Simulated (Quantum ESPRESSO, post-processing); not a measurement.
# 1T-ZrSSe, 1 layer, stepped through biaxial strain, part 2 of 2

What law, if any, do the results for 1T-ZrSSe, 1 layer follow against biaxial strain?

Quantum ESPRESSO 7.5; plane-wave DFT, PBE, GBRV ultrasoft pseudopotentials.

So far. Step 7 (Relaxation with pw.x, -3 %): The relaxation lowers the energy by 10 meV an atom. Step 9 (Relaxing the ions, 3 %): The relaxation lowers the energy by 9 meV an atom.

## Step 10: Self-consistent run, 3 %

File m7.scf.in:

```
&control
  prefix = 'm7.scf'
  outdir = './out'
  pseudo_dir = './pseudo'
  calculation = 'scf'
  tprnfor = .true.
  tefield = .true.
  dipfield = .true.
/
&system
  ibrav = 0
  nat = 3
  ntyp = 3
  ecutwfc = 40
  ecutrho = 200
  occupations = 'smearing'
  smearing = 'fd'
  degauss = 0.002
  edir = 3
  emaxpos = 0.97
  eopreg = 0.04
  eamp = 0.0
  nbnd = 16
/
&electrons
  conv_thr = 1e-09
  mixing_beta = 0.4
  electron_maxstep = 120
  mixing_mode = 'plain'
/
ATOMIC_SPECIES
  Se  78.9710  se_pbe_v1.uspp.F.UPF
  Zr  91.2240  zr_pbe_v1.uspp.F.UPF
  S   32.0600  s_pbe_v1.4.uspp.F.UPF
CELL_PARAMETERS angstrom
  3.85226786876000 0.00000000000000 0.00000000000000
  -1.92613393438000 3.33616183725000 0.00000000000000
  0.00000000000000 0.00000000000000 18.30225778000000
ATOMIC_POSITIONS crystal
  Se  0.666666666700 0.333333333300 0.420049243800
  Zr  0.000000000000 0.000000000000 0.507043763200
  S   0.333333333300 0.666666666700 0.579657626500
K_POINTS automatic
  12 12 1 0 0 0
```

The run is started by

```sh
$ OMP_NUM_THREADS=1 mpirun -n 4 pw.x -nk 4 -in m7.scf.in > m7.scf.out
```

It took 60 s on 4 MPI ranks of Arm Neoverse V1, shared host; peak memory 0.66 GiB; 4 min of CPU time.

This step gave:

```
free energy                          : -2274.4870 eV
Fermi energy                         : -1.467 eV
dipole along the normal              : 0.008120 e·Å
valence top, on the run's zero       : -1.991 eV
conduction bottom, on the run's zero : -0.9278 eV
gap by band count                    : 1.063 eV
```

## Step 11: Relaxation with pw.x, 4 %

File m8.relax.in:

```
&control
  prefix = 'm8.relax'
  outdir = './out'
  pseudo_dir = './pseudo'
  nstep = 40
  forc_conv_thr = 0.0003
  calculation = 'relax'
  tstress = .true.
/
&system
  ibrav = 0
  nat = 3
  ntyp = 3
  ecutwfc = 50
  ecutrho = 250
  occupations = 'smearing'
  smearing = 'fd'
  degauss = 0.002
/
&electrons
  conv_thr = 1e-09
  mixing_beta = 0.4
  electron_maxstep = 120
  mixing_mode = 'plain'
/
&ions
/
ATOMIC_SPECIES
  Se  78.9710  se_pbe_v1.uspp.F.UPF
  Zr  91.2240  zr_pbe_v1.uspp.F.UPF
  S   32.0600  s_pbe_v1.4.uspp.F.UPF
CELL_PARAMETERS angstrom
  3.88966852768000 0.00000000000000 0.00000000000000
  -1.94483426384000 3.36855175800000 0.00000000000000
  0.00000000000000 0.00000000000000 18.30225778000000
ATOMIC_POSITIONS crystal
  Se  0.666666666700 0.333333333300 0.417251710600
  Zr  0.000000000000 0.000000000000 0.506841822500
  S   0.333333333300 0.666666666700 0.582657100300
K_POINTS automatic
  12 12 1 0 0 0
```

The run is started by

```sh
$ OMP_NUM_THREADS=1 mpirun -n 4 pw.x -nk 4 -in m8.relax.in > m8.relax.out
```

Run time: 2.6 min. Hardware: 4 MPI ranks; peak memory 0.77 GiB.

The steps of the relaxation:

| step | energy less that of the first step (eV) | largest force (eV/Å) |
| --- | --- | --- |
| 1 | 0.0000 | 0.6445 |
| 2 | -0.0144 | 0.5295 |
| 3 | -0.0271 | 0.4024 |
| 4 | -0.0397 | 0.2105 |
| 5 | -0.0446 | 0.0066 |
| 6 | -0.0446 | 0.0040 |

The atoms that moved most (Å):

| atom | dx | dy | dz | length |
| --- | --- | --- | --- | --- |
| S3 | 0.000 | 0.000 | -0.074 | 0.074 |
| Se1 | 0.000 | 0.000 | 0.069 | 0.069 |

Final coordinates:

```xyz
3
Lattice="3.8897 0.0000 0.0000 -1.9448 3.3686 0.0000 0.0000 0.0000 18.3023" Properties=species:S:1:pos:R:3
Se    1.9448    1.1229    7.7055
Zr    0.0000    0.0000    9.2813
S     0.0000    2.2457   10.5902
```

The relaxation lowers the energy by 15 meV an atom.

This step gave:

```
free energy  : -2274.4490 eV
Fermi energy : -1.576 eV
```

## Step 12: Self-consistent run, 4 %

File m8.scf.in:

```
&control
  prefix = 'm8.scf'
  outdir = './out'
  pseudo_dir = './pseudo'
  calculation = 'scf'
  tprnfor = .true.
  tefield = .true.
  dipfield = .true.
/
&system
  ibrav = 0
  nat = 3
  ntyp = 3
  ecutwfc = 40
  ecutrho = 200
  occupations = 'smearing'
  smearing = 'fd'
  degauss = 0.002
  edir = 3
  emaxpos = 0.97
  eopreg = 0.04
  eamp = 0.0
  nbnd = 16
/
&electrons
  conv_thr = 1e-09
  mixing_beta = 0.4
  electron_maxstep = 120
  mixing_mode = 'plain'
/
ATOMIC_SPECIES
  Se  78.9710  se_pbe_v1.uspp.F.UPF
  Zr  91.2240  zr_pbe_v1.uspp.F.UPF
  S   32.0600  s_pbe_v1.4.uspp.F.UPF
CELL_PARAMETERS angstrom
  3.88966852768000 0.00000000000000 0.00000000000000
  -1.94483426384000 3.36855175800000 0.00000000000000
  0.00000000000000 0.00000000000000 18.30225778000000
ATOMIC_POSITIONS crystal
  Se  0.666666666700 0.333333333300 0.421012020700
  Zr  0.000000000000 0.000000000000 0.507111549600
  S   0.333333333300 0.666666666700 0.578627063100
K_POINTS automatic
  12 12 1 0 0 0
```

The run is started by

```sh
$ OMP_NUM_THREADS=1 mpirun -n 4 pw.x -nk 4 -in m8.scf.in > m8.scf.out
```

Run time: 69 s. Hardware: 4 MPI ranks; peak memory 0.61 GiB; 4.6 min of CPU time.

This step gave:

```
free energy                          : -2274.4475 eV
Fermi energy                         : -1.577 eV
dipole along the normal              : 0.009931 e·Å
valence top, on the run's zero       : -2.116 eV
conduction bottom, on the run's zero : -0.9576 eV
gap by band count                    : 1.159 eV
```

## Step 13: The series side by side

The series in one table, energies over the lowest:

| biaxial strain | energy (eV) | gap along the path (eV) | upper vacuum level over the valence top of the mesh (eV) | lower vacuum level over that top (eV) |
| --- | --- | --- | --- | --- |
| -4 % | 0.1102 | 0.1857 | 5.501 | 5.466 |
| -3 % | 0.0607 | 0.335 | 5.598 | 5.581 |
| -2 % | 0.0264 | 0.4764 | 5.687 | 5.69 |
| -1 % | 0.0065 | 0.6088 | 5.768 | 5.792 |
| 0 % | 0.0000 | 0.7331 | 5.841 | 5.888 |
| 1 % | 0.0061 | 0.8504 | 5.907 | 5.975 |
| 2 % | 0.0241 | 0.9602 | 5.966 | 6.058 |
| 3 % | 0.0532 | 1.063 | 6.019 | 6.133 |
| 4 % | 0.0926 | 1.159 | 6.065 | 6.202 |

## Step 14: Worked from the printed numbers

A parabola through the energies within ±2 % has E = 63.22 eV × ε² -0.050 eV × ε; for the curvature, over A = 12.114 Å² this is 63.22 × 1/12.114 × 16.02 = 84 N/m.

## Step 15: Outcome

- C11 + C12: 84 N/m
- gap along the path, at -4 % and at 4 %: 0.19, 1.16 eV
- upper vacuum level over the valence top of the mesh, at -4 % and at 4 %: 5.50, 6.07 eV
- lower vacuum level over that top, at -4 % and at 4 %: 5.47, 6.20 eV

The series holds 9 members; C11 + C12: 84 N/m (PBE, GBRV ultrasoft). The energy is lowest near zero strain. From -4 % to 4 % the gap along the path rises from 0.19 to 1.16 eV. From -4 % to 4 % the upper vacuum level over the valence top of the mesh rises from 5.50 to 6.07 eV. From -4 % to 4 % the lower vacuum level over that top rises from 5.47 to 6.20 eV. Semilocal gaps are too small; the 1×1 cell can't ripple over many cells under compression as a free sheet would. No spin-orbit coupling.

[Logs are printed without paths, hosts, clocks, repeated set-up lines and the standing remarks that a program may print on its own settings, such as how far it seeks lower states.]

[Hosts, paths, dates, database ids (printed as entryN), source tags and the programs' standing remarks are cut or masked in the printed files.]

[Maps of the electrostatic potential energy from the unnamed code leave out the sawtooth potential of an applied field or a dipole correction, so their vacuum need not be flat; planar profiles and work functions include it.]
